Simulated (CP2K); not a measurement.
# NEXAFS of cyanocyclopropane from linear-response TDDFT, part 2 of 2

Where do the core excitations of cyanocyclopropane lie (N K edge), and which settings decide that?

CP2K 2026.2; core excitations of cyanocyclopropane by linear-response TDDFT with core-valence separation.

So far. Step 4 (GW2X correction, N K edge): Against PBEh(45%) in aug-cc-pVDZ, the leading line moves by +5.41 eV, to 400.94 eV. Step 5 (Another functional, N K edge): Against PBEh(45%) in aug-cc-pVDZ, the leading line moves by +4.67 eV, to 400.20 eV; the strength of N1's goes from 0.0550 to 0.0622. The next line of N1 over the strength cut lies 0.41 eV higher, against 0.34.

## (6) GW2X on another functional, N K edge

Level of this step: core excitations by linear-response TDDFT with core-valence separation, all-electron GAPW, PBEh(60%), GW2X correction of the core level (CP2K).

Changed: functional from PBEh(45%) to PBEh(60%) and GW2X switched on. The orbitals of the earlier run with this functional and basis are copied in, so most of the SCF is skipped.

run.inp reads:

```
&GLOBAL
  PROJECT mol
  RUN_TYPE ENERGY
  PRINT_LEVEL LOW
  PREFERRED_DIAG_LIBRARY SCALAPACK
&END GLOBAL
&FORCE_EVAL
  &DFT
    BASIS_SET_FILE_NAME EMSL_BASIS_SETS
    POTENTIAL_FILE_NAME POTENTIAL
    AUTO_BASIS RI_XAS MEDIUM
    CHARGE 0
    &MGRID
      CUTOFF 300
      REL_CUTOFF 50
      NGRIDS 5
    &END MGRID
    &QS
      METHOD GAPW
    &END QS
    &POISSON
      PERIODIC NONE
      PSOLVER WAVELET
    &END POISSON
    &SCF
      SCF_GUESS RESTART
      EPS_SCF 1.0E-07
      MAX_SCF 60
    &END SCF
    &XC
      &XC_FUNCTIONAL
        &HYB_GGA_XC_PBEH
          _BETA 0.60
        &END HYB_GGA_XC_PBEH
      &END XC_FUNCTIONAL
      &HF
        FRACTION 0.6
        &MEMORY
          MAX_MEMORY 4800
        &END MEMORY
      &END HF
    &END XC
    &XAS_TDP
      &DONOR_STATES
        DEFINE_EXCITED BY_INDEX
        ATOM_LIST 1
        STATE_TYPES 1s
        N_SEARCH 5
        LOCALIZE
      &END DONOR_STATES
      TAMM_DANCOFF T
      N_EXCITED 30
      GRID N 150 200
      &KERNEL
        RI_REGION 3
        &XC_FUNCTIONAL
          &HYB_GGA_XC_PBEH
            _BETA 0.60
          &END HYB_GGA_XC_PBEH
        &END XC_FUNCTIONAL
        &EXACT_EXCHANGE
          FRACTION 0.6
        &END EXACT_EXCHANGE
      &END KERNEL
      &GW2X
      &END GW2X
    &END XAS_TDP
    &LOCALIZE
    &END LOCALIZE
  &END DFT
  &SUBSYS
    &CELL
      ABC 13 13 13
      PERIODIC NONE
    &END CELL
    &TOPOLOGY
      &CENTER_COORDINATES
      &END CENTER_COORDINATES
    &END TOPOLOGY
    &COORD
      N     2.800238   -0.358157   -0.079801
      C     1.682407   -0.224179    0.225107
      C     0.303968   -0.057055    0.589625
      C    -0.782090   -0.646895   -0.304581
      C    -0.589270    0.840074   -0.261222
      H     0.119580   -0.063001    1.663712
      H    -0.449968   -1.181236   -1.191917
      H    -1.643229   -1.078520    0.201700
      H    -0.126518    1.322420   -1.119398
      H    -1.315118    1.446550    0.276775
    &END COORD
    &KIND N
      BASIS_SET aug-cc-pVDZ
      POTENTIAL ALL
    &END KIND
    &KIND C
      BASIS_SET aug-cc-pVDZ
      POTENTIAL ALL
    &END KIND
    &KIND H
      BASIS_SET aug-cc-pVDZ
      POTENTIAL ALL
    &END KIND
  &END SUBSYS
&END FORCE_EVAL
```

Launch:

```bash
> OMP_NUM_THREADS=2 cp2k.psmp -i run.inp -o run.out
```

Numbers of over 12 decimals in the logs are rounded to 6 here.

Output:

```text
 [... SCF ...]
 Total energy:                                              -209.945497
 [...]
  # Start of calculations for donor state of type 1s for atom   1 of kind N
    The following localized MO(s) have been associated with the donor state(s)
    based on the overlap with the components of a minimal STO basis:
                                             Spin   MO index     overlap(sum)
                                                1          1          0.99441
[...]
4                        0.000053
      Final GW2X shift for this donor MO (eV):  -0.954623
    Calculations done:
    First singlet XAS excitation energy (eV):                399.243195
    Ionization potentials for XPS (GW2X):                    406.104438
  !===========================================================================!
  !     End of TDDFPT driven X-rays absorption spectroscopy calculations      !
  !===========================================================================!
 ENERGY| Total FORCE_EVAL ( QS ) energy [hartree]           -208.809751
```

It took 18 s on 2 threads of Arm Neoverse V1, shared host; peak memory 1.6 GiB.

The closing ENERGY line (-208.810 Ha) differs from the SCF total energy (-209.945 Ha); it is printed after the GW2X step and isn't used here.

Against PBEh(45%) in aug-cc-pVDZ, the leading line moves by +3.71 eV, to 399.24 eV. The next line of N1 over the strength cut lies 0.41 eV higher, against 0.34.

```csv
atom,GW2X shift (eV),core ionisation energy (eV),leading line (eV),term value (eV)
N1,-0.95,406.10,399.24,6.86
```

## (7) Another basis, N K edge

Changed: basis from aug-cc-pVDZ to 6-31G*.

run.inp reads:

```
&GLOBAL
  PROJECT mol
  RUN_TYPE ENERGY
  PRINT_LEVEL LOW
  PREFERRED_DIAG_LIBRARY SCALAPACK
&END GLOBAL
&FORCE_EVAL
  &DFT
    BASIS_SET_FILE_NAME EMSL_BASIS_SETS
    POTENTIAL_FILE_NAME POTENTIAL
    AUTO_BASIS RI_XAS MEDIUM
    CHARGE 0
    &MGRID
      CUTOFF 300
      REL_CUTOFF 50
      NGRIDS 5
    &END MGRID
    &QS
      METHOD GAPW
    &END QS
    &POISSON
      PERIODIC NONE
      PSOLVER WAVELET
    &END POISSON
    &SCF
      SCF_GUESS ATOMIC
      EPS_SCF 1.0E-07
      MAX_SCF 60
    &END SCF
    &XC
      &XC_FUNCTIONAL
        &HYB_GGA_XC_PBEH
          _BETA 0.45
        &END HYB_GGA_XC_PBEH
      &END XC_FUNCTIONAL
      &HF
        FRACTION 0.45
        &MEMORY
          MAX_MEMORY 4800
        &END MEMORY
      &END HF
    &END XC
    &XAS_TDP
      &DONOR_STATES
        DEFINE_EXCITED BY_INDEX
        ATOM_LIST 1
        STATE_TYPES 1s
        N_SEARCH 5
        LOCALIZE
      &END DONOR_STATES
      TAMM_DANCOFF T
      N_EXCITED 30
      GRID N 150 200
      &KERNEL
        RI_REGION 3
        &XC_FUNCTIONAL
          &HYB_GGA_XC_PBEH
            _BETA 0.45
          &END HYB_GGA_XC_PBEH
        &END XC_FUNCTIONAL
        &EXACT_EXCHANGE
          FRACTION 0.45
        &END EXACT_EXCHANGE
      &END KERNEL
    &END XAS_TDP
    &LOCALIZE
    &END LOCALIZE
  &END DFT
  &SUBSYS
    &CELL
      ABC 13 13 13
      PERIODIC NONE
    &END CELL
    &TOPOLOGY
      &CENTER_COORDINATES
      &END CENTER_COORDINATES
    &END TOPOLOGY
    &COORD
      N     2.800238   -0.358157   -0.079801
      C     1.682407   -0.224179    0.225107
      C     0.303968   -0.057055    0.589625
      C    -0.782090   -0.646895   -0.304581
      C    -0.589270    0.840074   -0.261222
      H     0.119580   -0.063001    1.663712
      H    -0.449968   -1.181236   -1.191917
      H    -1.643229   -1.078520    0.201700
      H    -0.126518    1.322420   -1.119398
      H    -1.315118    1.446550    0.276775
    &END COORD
    &KIND N
      BASIS_SET 6-31G*
      POTENTIAL ALL
    &END KIND
    &KIND C
      BASIS_SET 6-31G*
      POTENTIAL ALL
    &END KIND
    &KIND H
      BASIS_SET 6-31G*
      POTENTIAL ALL
    &END KIND
  &END SUBSYS
&END FORCE_EVAL
```

Output:

```text
 [... SCF ...]
 Total energy:                                              -209.901016
 [...]
  # Start of calculations for donor state of type 1s for atom   1 of kind N
    The following localized MO(s) have been associated with the donor state(s)
    based on the overlap with the components of a minimal STO basis:
                                             Spin   MO index     overlap(sum)
                                                1          1          0.99586
    The next best overlap for spin 1 is 0.00000 for MO with index    1
    Mulliken population analysis retricted to the associated MO(s) yields:
                                                  Spin  MO index     charge
                                                     1         1      0.996
    Calculations done:
    First singlet XAS excitation energy (eV):                395.592261
  !===========================================================================!
  !     End of TDDFPT driven X-rays absorption spectroscopy calculations      !
  !===========================================================================!
 ENERGY| Total FORCE_EVAL ( QS ) energy [hartree]           -209.901016
```

Elapsed: 38 s, on 2 threads; peak memory 1.2 GiB.

Against PBEh(45%) in aug-cc-pVDZ, the leading line moves by +0.06 eV, to 395.59 eV.

```csv
atom,energy (eV),states,"strength, one atom"
N1 (bonded to C),395.59,1,0.0543
,395.93,1,0.0513
,401.18,1,0.0091
,403.18,1,0.0022
```

## (8) The N K edge level by level

```csv
level,exact exchange (%),N1 (eV)
PBEh(45%),45,395.53
PBEh(60%),60,400.20
PBEh(45%) + GW2X,45,400.94
PBEh(60%) + GW2X,60,399.24
```

Leading lines.

## (9) Summary of results

```json
{
  "N 1s ionisation energy, PBEh(45%) + GW2X": "N1 405.93 eV",
  "N K edge, leading lines, PBEh(45%) + GW2X": "N1 400.94 eV"
}
```

In words: With GW2X the ionisation energy of N1 follows the functional less (405.93 and 406.10 eV) than the term value does (4.99 and 6.86 eV). At the N K edge the leading line of N1 moves from 395.5 eV (PBEh(45%)) to 400.2 eV (PBEh(60%)); with GW2X it lies at 400.9 eV (PBEh(45%)) and 399.2 eV (PBEh(60%)). Lines are vertical, at one geometry, with no vibrational structure. GW2X ionisation energies and lines can be off by 1 to 2 eV either way, and a good line position may hide errors that cancel. These values hold no scalar relativity, about 0.2 eV for N 1s. Rydberg lines, and the discretised continuum above threshold, depend on the basis and the box.

[Banner, clock and machine lines of the logs are left out without a mark of their own.]

[Logs are printed without paths, hosts, clocks, repeated set-up lines and the standing remarks that a program may print on its own settings, such as how far it seeks lower states.]

[Hosts, paths, dates, database ids (printed as entryN), source tags and the programs' standing remarks are cut or masked in the printed files.]
